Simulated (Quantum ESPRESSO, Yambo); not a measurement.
# Excitons of WSe2: kernels and approximations, part 2 of 5

Aim: the absorption spectrum of WSe2 with electron-hole interaction, and what each part of the kernel does.

Quantum ESPRESSO 7.5 and Yambo 5.3.0; PBE and many-body steps on it, plane waves. Known limits of the many-body steps: not at the basis limit; no spin-orbit coupling; bindings not settled in the k mesh.

So far. Step 4 (Screening and self-energy, 6×6×1 mesh, 102 bands …): The gap on the mesh goes from 1.54 eV to 2.45 eV, a correction of +0.90 eV. Step 5 (Empty states on the mesh, 6×6×1 mesh, 49 bands): On this mesh the gap is 1.543 eV.

**7. Excitons**

Light makes an electron and a hole together. The Bethe-Salpeter equation adds their screened attraction and their exchange, in a window of bands around the gap.

This step: Bethe-Salpeter equation on PBE with a scissors shift, plane waves, norm-conserving pseudopotentials.

The input, bse2.in:

```
optics
bss
bse
em1s
dipoles
rim_cut
rim_w
RandQpts= 3000000
RandGvec= 100 RL
CUTGeo= "slab z"
RandGvecW= 9 RL
Chimod= "HARTREE"
BSKmod= "SEX"
BSEmod= "resonant"
BSSmod= "d"
BSENGexx= 20 Ry
BSENGBlk= 4 Ry
% BSEQptR
 1 | 1 |
%
% BSEBands
 29 | 36 |
%
% BEnRange
 0 | 5 | eV
%
% BDmRange
 0.05 | 0.05 | eV
%
BEnSteps= 101
% BLongDir
 1 | 0 | 0 |
%
% BndsRnXs
 23 | 49 |
%
NGsBlkXs= 4 Ry
% LongDrXs
 1 | 1 | 0 |
%
% KfnQP_E
 0.903 | 1.0 | 1.0 |
%
WRbsWF
FFTGvecs= 47 Ry
```

The run is started by

```
OMP_NUM_THREADS=2 mpirun -n 4 yambo -F bse2.in -J bse2 -C bse2 > bse2.log
```

The log of the run:

```text
 Yambo, version 5.3.0

 [02] CORE Variables Setup
 =========================

  [... cell, symmetries and grids as in the set-up ...]

  [02.05] Energies & Occupations
  ==============================

  [X] === General ===
  [X] Electronic Temperature                        :  0.000000  0.000000 [eV K]
  [X] Bosonic    Temperature                        :  0.000000  0.000000 [eV K]
  [X] Finite Temperature mode                       : no
  [X] El. density                                   :  0.40539E+24 [cm-3]
  [X] Fermi Level                                   :  2.367109 [eV]

  [X] === Gaps and Widths ===
  [X] Conduction Band Min                           :  1.543319 [eV]
  [X] Valence Band Max                              :  0.000000 [eV]
  [X] Filled Bands                                  :  31
  [X] Empty Bands                                   :   32   49
  [X] Direct Gap                                    :  1.543319 [eV]
  [X] Direct Gap localized at k                     :   7
  [X] Indirect Gap                                  :  1.543319 [eV]
  [X] Indirect Gap between kpts                     :   7   7
  [X] Last valence band width                       :  1.198490 [eV]
  [X] 1st conduction band width                     :  1.345356 [eV]

 [03] Transferred momenta grid and indexing
 ==========================================

 [BZ sampling] Q-grid is User defined and/or read from the database

 IBZ Q-points                                      :   7
 BZ  Q-points                                      :   36

 K/Q-points units:
 rlu = crystal or reduced units; cc = cartesian coordinates; iku = interal k-units

 Q [1]          [rlu]:  0.000000  0.000000  0.000000
 Q [2]          [rlu]: -0.22416E-16  0.16667       0.0000
 Q [3]          [rlu]: -0.44832E-16  0.33333       0.0000
 Q [4]          [rlu]:  0.67248E-16 -0.50000       0.0000
 Q [5]          [rlu]:  0.166667  0.166667  0.000000
 Q [6]          [rlu]:  0.166667  0.333333  0.000000
 Q [7]          [rlu]:  0.333333  0.333333  0.000000

  [03.01] X + BSE indexes
  =======================

   [03.01.01] Sigma indexes
   ========================

 [04] Coloumb potential Random Integration (RIM)
 ===============================================

 Performing RIM of v_slab

  [04.01] RIM initialization
  ==========================

  * Diagonal components only detected *

  8 x (sBL volume)        :  0.053409 [a.u.]
  sBZ random points       :  3000000
  Points outside the sBZ  :  24001124
  RL volume               :  0.240340 [a.u.]
  Integrated volume       :  0.240329 [a.u.]

  [04.02] RIM integrals
  =====================

  Gamma point sphere radius             :  0.045224 [a.u.]
  Points outside the sphere             :  2398760
  [Int_sBZ(q=0) 1/q^2]*(Vol_sBZ)^(-1/3) =:  7.600487
                                 should be <:  7.795600

  Summary of Coulomb integrals for non-metallic bands |Q|[au] RIM/Bare

  Q [1] 0.100000E-4 0.974971 * Q [2] 0.192604 1.056105
  Q [5] 0.333600 1.038510 * Q [3] 0.385209 1.031518
  Q [6] 0.509583 1.019478 * Q [4] 0.577813 1.015544
  Q [7] 0.667201 1.011493
  Non-periodic chartesian directions : none
  Optical renormalization            :  30.23562 [au]
  Polarizability dimension           : length

 [05] Coloumb potential CutOffslab
 =================================

 Cut directionsZ
 Slab Cutoff:Z
 Symmetry test passed : yes

 [06] External/Internal QP corrections
 =====================================

 [QP_apply] Action to be applied: USER defined scissor

  [06.01]  QP corrections report
  ==============================

  [K+QP] === General ===
  [K+QP] Electronic Temperature                     :  0.000000  0.000000 [eV K]
  [K+QP] Bosonic    Temperature                     :  0.000000  0.000000 [eV K]
  [K+QP] Finite Temperature mode                    : no
  [K+QP] El. density                                :  0.40539E+24 [cm-3]
  [K+QP] Fermi Level                                :  0.000000 [eV]

  [K+QP] === Gaps and Widths ===
[...]
[WARNING] [r,Vnl^pseudo] included in position and velocity dipoles.

  [WARNING] In case H contains other non local terms, these are neglected

 [08] Static Dielectric Matrix
 =============================

 [WR./bse2//ndb.em1s]------------------------------------------------------------
  Brillouin Zone Q/K grids (IBZ/BZ)                :    7   36    7   36
  RL vectors                                       :   5563 [WF]
  Coulomb cutoff potential                         : slab z
  Electronic Temperature                           :  0.000000 [K]
  Bosonic    Temperature                           :  0.000000 [K]
  Static diel. fun.  energies                      : Perdew, Burke & Ernzerhof(X)+Perdew, Burke & Ernzerhof(C)
  wavefunctions                                    : Perdew, Burke & Ernzerhof(X)+Perdew, Burke & Ernzerhof(C)
  Global Gauge                                     : length
  X matrix size                                    :  115
  X band range                                     :   23   49
  X e/h energy range                               : -1.000000 -1.000000 [eV]
  X Time ordering                                  : T
  X Hxc Kernel                                     : HARTREE
  X Drude frequency                                :  0.000000  0.000000
  X poles                                          :  100.0000 [o/o]
  RL vectors in the sum                            :   5563
  [r,Vnl] included                                 : yes
  Field direction                                  :  0.707107E-5  0.707107E-5   0.00000
  BZ energy Double Grid                            : no
  BZ energy DbGd points                            : 0
  BZ Q point size factor                           : -1.000000
  X Optical Averaged directions                    : none

 [09] Bethe Salpeter Equation driver
 ===================================

 [WARNING] Coulomb cutoff at q=0. Default/Suggested Lkind= bar

  [09.01] Bethe Salpeter Equation @q1
  ===================================

   [09.01.01] Transition pre-analysis @q1
   ======================================

   [09.01.02] Transition Groups build-up @q1
   =========================================

   [BSK] Transition groups (total):  14
   [BSK] Size (resonant):   540
   [BSK]         (total):   540
   [BSK] N. of matrices :  1

   [09.01.03] Loading Dipoles @q1
   ==============================

   [09.01.04] Independent Particles properties @q1
   ===============================================

   Optical renormalization       :  30.23562 [a.u.]
   Polarizability dimension      : length

   ==========================================================

   [BSE] Exchange components :  1597
   [BSE] Correlation components :   115   455

    [09.01.05.01] RIM-W interpolation
    =================================

    [WARNING] RIM-W works only for 2D semiconductors with slab cutoff
    Found compatible q grid: 2D
    q_min[ 1 ]:  0.16667      0.22969E-11   0.0000     [rlu]
     0.166667  0.083333  0.000000 [iku]
    q_min[ 2 ]:  0.22416E-16  0.16667       0.0000     [rlu]
     0.11586E-10  0.16667       0.0000     [iku]
    G-vectors :   9
    G-vectors loaded:   63
    Number of interpolated frequencies:  1

    Evaluating coefficients q = 0

    [09.01.05.02] RIM-W integrals
    =============================

    8 x (sBL volume)        :  0.053409 [a.u.]
    sBZ random points       :  3000000
    Points outside the sBZ  :  24001124
    RL volume               :  0.240340 [a.u.]
    Integrated volume       :  0.240329 [a.u.]

    [09.01.05.03] RIM integrals
    ===========================

    Comparison between head Wc = W - v averages: < Wc > [au] RIM-W/RIM

     < -Wc [Q = 1] > 0.423242E-1 0.659602E-4 * < -Wc [Q = 2] > 0.005496 0.005291
     < -Wc [Q = 3] > 0.954018E-3 0.935119E-3 * < -Wc [Q = 4] > 0.308328E-3 0.304778E-3
     < -Wc [Q = 5] > 0.001397 0.001363 * < -Wc [Q = 6] > 0.444717E-3 0.439592E-3
     < -Wc [Q = 7] > 0.201501E-3 0.199992E-3

    Comparison between head Wc = W - v averages: < Wc > [au] RIM-W/RIM

     < -Wc [G = 1,G`=0] > 0.423242E-1 0.659602E-4 * < -Wc [G = 2,G`=0] >-0.002668 0.000000
     < -Wc [G = 3,G`=0] >-0.002668 0.000000 * < -Wc [G = 4,G`=0] > 0.139616E-5  0.00000
     < -Wc [G = 5,G`=0] > 0.139616E-5  0.00000 * < -Wc [G = 6,G`=0] > 0.175811E-3         NaN
     < -Wc [G = 7,G`=0] > 0.175811E-3  0.00000 * < -Wc [G = 8,G`=0] >-0.307950E-4  0.00000
     < -Wc [G = 9,G`=0] >-0.307950E-4  0.00000

    [09.01.05.04] Screened interaction header I/O
    =============================================

    [09.01.05.05] Main kernel loop
    ==============================

    [09.01.05.06] Wave-Function Phases
    ==================================

    [BSE] WF phases found       :  44.27083 [o/o]

   [09.01.06] BSE solver(s) @q1
   ============================

   [09.01.07] Diago Solver @q1
   ===========================

 [12] Game Over & Game summary
```

On 4 MPI ranks of Arm Neoverse V1, shared host.

This step gave:

```
transitions in the window                                      : 540
direct gap of the transition levels                            : 2.446 eV
lowest state                                                   : 1.740 eV
first strong exciton (over a fiftieth of the strongest listed) : 1.740 eV
binding of the lowest state below the direct gap               : 0.7067 eV
```

The lowest state lies at 1.740 eV, 0.707 eV under the direct gap.

Lines within 3 meV are set at the lowest of them, and the highest group, which the list may cut short, is left out. Lines of the exciton spectrum (strongest = 100):

```tsv
position (eV)	lines merged	strength, relative
1.740	2	100
2.627	2	21
2.630	1	0.0
2.651	2	82
2.655	1	0.9
2.749	2	5.0
2.771	1	0.0
2.786	3	19
2.806	3	31
2.814	2	41
2.840	1	0.0
2.851	2	0.0
2.858	1	0.0
```

Sheet polarisability (bohr); field along x; broadening 0.05 eV; transition window only. Limits: finite bands, cutoff and mesh; no spin-orbit coupling; exciton not shown settled in the k mesh. The Im polarisability of the sheet by photon energy; read off at these points:

```tsv
photon energy (eV)	BSE	no electron-hole interaction
0.00	0.106	0.0630
0.15	0.120	0.0688
0.25	0.131	0.0732
0.40	0.151	0.0807
0.55	0.177	0.0896
0.70	0.212	0.100
0.80	0.243	0.109
0.95	0.309	0.124
1.10	0.416	0.143
1.20	0.533	0.159
1.35	0.877	0.189
1.50	1.95	0.232
1.60	4.86	0.271
1.75	39.7	0.358
1.90	4.16	0.514
2.05	1.76	0.853
2.15	1.56	1.38
2.30	1.98	4.65
2.45	4.17	42.2
2.55	11.6	8.34
2.65	46.0	2.87
2.70	30.1	2.10
2.80	48.1	1.50
2.85	43.6	1.40
2.95	12.3	1.46
3.10	5.44	2.22
3.25	20.4	6.27
3.40	22.2	30.7
3.50	29.3	45.9
3.55	32.8	58.9
3.65	26.3	13.0
3.80	17.6	4.18
3.90	43.6	4.23
4.05	13.3	19.2
4.20	5.28	24.6
4.30	11.0	24.5
4.45	13.5	12.4
4.60	9.99	18.3
4.75	2.75	40.6
4.85	4.54	11.3
5.00	5.83	11.0
```

**8. Triplet (no exchange term)**

bse3.in, as its differences from bse2.in of step 7:

```diff
@@ -15,3 +15,3 @@
 BSSmod= "d"
-BSENGexx= 20 Ry
+BSENGexx= 1 RL
 BSENGBlk= 4 Ry
```

The run is started by

```
OMP_NUM_THREADS=2 mpirun -n 4 yambo -F bse3.in -J bse3,bse2_W -C bse3 > bse3.log
```

The log of the run:

```text
 Yambo, version 5.3.0

 [02] CORE Variables Setup
 =========================

  [... cell, symmetries and grids as in the set-up ...]

  [02.05] Energies & Occupations
  ==============================

  [X] === General ===
  [X] Electronic Temperature                        :  0.000000  0.000000 [eV K]
  [X] Bosonic    Temperature                        :  0.000000  0.000000 [eV K]
  [X] Finite Temperature mode                       : no
  [X] El. density                                   :  0.40539E+24 [cm-3]
  [X] Fermi Level                                   :  2.367109 [eV]

  [X] === Gaps and Widths ===
  [X] Conduction Band Min                           :  1.543319 [eV]
  [X] Valence Band Max                              :  0.000000 [eV]
  [X] Filled Bands                                  :  31
  [X] Empty Bands                                   :   32   49
  [X] Direct Gap                                    :  1.543319 [eV]
  [X] Direct Gap localized at k                     :   7
  [X] Indirect Gap                                  :  1.543319 [eV]
  [X] Indirect Gap between kpts                     :   7   7
  [X] Last valence band width                       :  1.198490 [eV]
  [X] 1st conduction band width                     :  1.345356 [eV]

 [03] Transferred momenta grid and indexing
 ==========================================

 IBZ Q-points                                      :   7
 BZ  Q-points                                      :   36

 K/Q-points units:
 rlu = crystal or reduced units; cc = cartesian coordinates; iku = interal k-units

 Q [1]          [rlu]:  0.000000  0.000000  0.000000
 Q [2]          [rlu]: -0.22416E-16  0.16667       0.0000
 Q [3]          [rlu]: -0.44832E-16  0.33333       0.0000
[...]

 [12] Game Over & Game summary
[key lines of the parts left out:]
```

Hardware: 4 MPI ranks.

The lowest triplet lies at 1.694 eV; without spin-orbit coupling triplets are dark, so no spectrum is read.

**9. Empty states on the mesh, 9×9×1 mesh, 49 bands**

This step: Quantum ESPRESSO 7.5; DFT, PBE, plane waves, norm-conserving pseudopotentials.

The input, pw.in:

```
&control
  calculation = 'nscf'
  prefix = 'x'
  outdir = 'o'
  pseudo_dir = 'pseudo'
/
&system
  ibrav = 0
  nat = 3
  ntyp = 2
  ecutwfc = 104.0
  nbnd = 49
  force_symmorphic = .true.
/
&electrons
  conv_thr = 1e-9
  electron_maxstep = 80
  diago_full_acc = .true.
  diago_thr_init = 5e-6
/
ATOMIC_SPECIES
  W 183.84 W.upf
  Se 78.971 Se.upf
CELL_PARAMETERS angstrom
  3.3222559207 -0.0000000002 0.0000000000
  -1.6611279602 2.8771580253 0.0000000000
  0.0000000000 0.0000000000 16.0000000000
ATOMIC_POSITIONS crystal
  W 0.3333333333 0.6666666667 0.5000000000
  Se 0.6666666667 0.3333333333 0.6049054918
  Se 0.6666666667 0.3333333333 0.3950945082
K_POINTS automatic
  9 9 1 0 0 0
```

The run is started by

```
OMP_NUM_THREADS=1 mpirun -n 8 pw.x -nk 4 -in pw.in > pw.out
```

The log of the run:

```text
[banner, memory and clock lines left out]
Program PWSCF v.7.5 starts

     Atomic positions and unit cell read from directory:
     o/x.save/

     Message from routine setup:
     using ibrav=0 with symmetry is DISCOURAGED, use correct ibrav instead

     bravais-lattice index     =            0
     lattice parameter (alat)  =       6.2782  a.u.
     unit-cell volume          =    1032.0801 (a.u.)^3
     number of atoms/cell      =            3
     number of atomic types    =            2
     number of electrons       =        62.00
[...]
-205.5206-205.5206-145.0171-145.0171-145.0171-145.0171-144.9735-144.9735
[...]
16.5005

          k = 0.0000 0.2566 0.0000 ( 18476 PWs)   bands (ev):

  -205.5206-205.5206-145.0172-145.0172-145.0171-145.0171-144.9735-144.9735
[...]
4.7987   4.9652   6.1051   7.3401   7.9773   8.6067   9.8410  10.8643
    11.1433  11.5212  12.9093  13.7647  14.3359  14.7288  15.1183  15.8981
    15.9310

          k = 0.0000 0.3849 0.0000 ( 18462 PWs)   bands (ev):

     [... further k-points ...]

     highest occupied, lowest unoccupied level (ev):     2.3671    3.9104

     XML data file, pseudopotentials, collected wavefunctions
```

Elapsed: 11 s, on 8 MPI ranks; peak memory 0.85 GiB.

Numbers from this step:

| Property | Result |
| --- | --- |
| gap | 1.543 eV |
| k of the valence top | 0.3333, 0.3333, 0 |
| k of the conduction bottom | 0.3333, 0.3333, 0 |
| least direct gap | 1.543 eV |
| k points computed | 12 |
| lowest point of the top converged band, above the valence top | 12.55 eV |

On this mesh the gap is 1.543 eV.

**10. Conversion and set-up**

This step: Yambo 5.3.0; conversion and set-up on PBE, plane waves, norm-conserving pseudopotentials.

The run is started by

```
(cd o/x.save; p2y > p2y.log; mv SAVE ../..); yambo > setup.log
```

The log of the run:

```text
 Yambo, version 5.3.0

 [02] CORE Variables Setup
 =========================

  [02.01] Unit cells
  ==================

  Cell kind             :  HCP
  Atoms in the cell     :  W  Se
  number of W  atoms    :  1
  number of Se atoms    :  2

  List of atomic masses
  Mass of W     :  183.8400
  Mass of Se    :  78.97100

  List of atomic coordinates    : [cc]
  W1       : -0.12494E-09   3.6247       15.118      order 1
  Se1       :   3.13908   1.81235  18.28969  order 2
  Se2       :   3.13908   1.81235  11.94593  order 3

[...]
K/Q-points units:
 rlu = crystal or reduced units; cc = cartesian coordinates; iku = interal k-units

 Q [ 1]         [rlu]:  0.000000  0.000000  0.000000
 Q [ 2]         [rlu]: -0.14944E-16  0.11111       0.0000
 Q [ 3]         [rlu]: -0.29888E-16  0.22222       0.0000
[...]
Q [ 8]         [rlu]:  0.111111  0.333333  0.000000
 Q [ 9]         [rlu]:  0.111111  0.444444  0.000000
 Q [10]         [rlu]:  0.222222  0.222222  0.000000
 Q [11]         [rlu]:  0.222222  0.333333  0.000000
 Q [12]         [rlu]:  0.333333  0.333333  0.000000

  [03.01] X indexes
  =================

   [03.01.01] Sigma indexes
   ========================

 [06] Game Over & Game summary
```

The job ended (1 MPI rank).

(Part 2 of 5 ends here.)

[Paths, hosts, dates, memory and timing lines, banners, echoed tables and standing remarks are left out of the program output.]

[Logs are printed without paths, hosts, clocks, repeated set-up lines and the standing remarks that a program may print on its own settings, such as how far it seeks lower states.]

[Runs of the session that timed out or met a known fault of the program may be left out.]

[Hosts, paths, dates, database ids (printed as entryN), source tags and the programs' standing remarks are cut or masked in the printed files.]
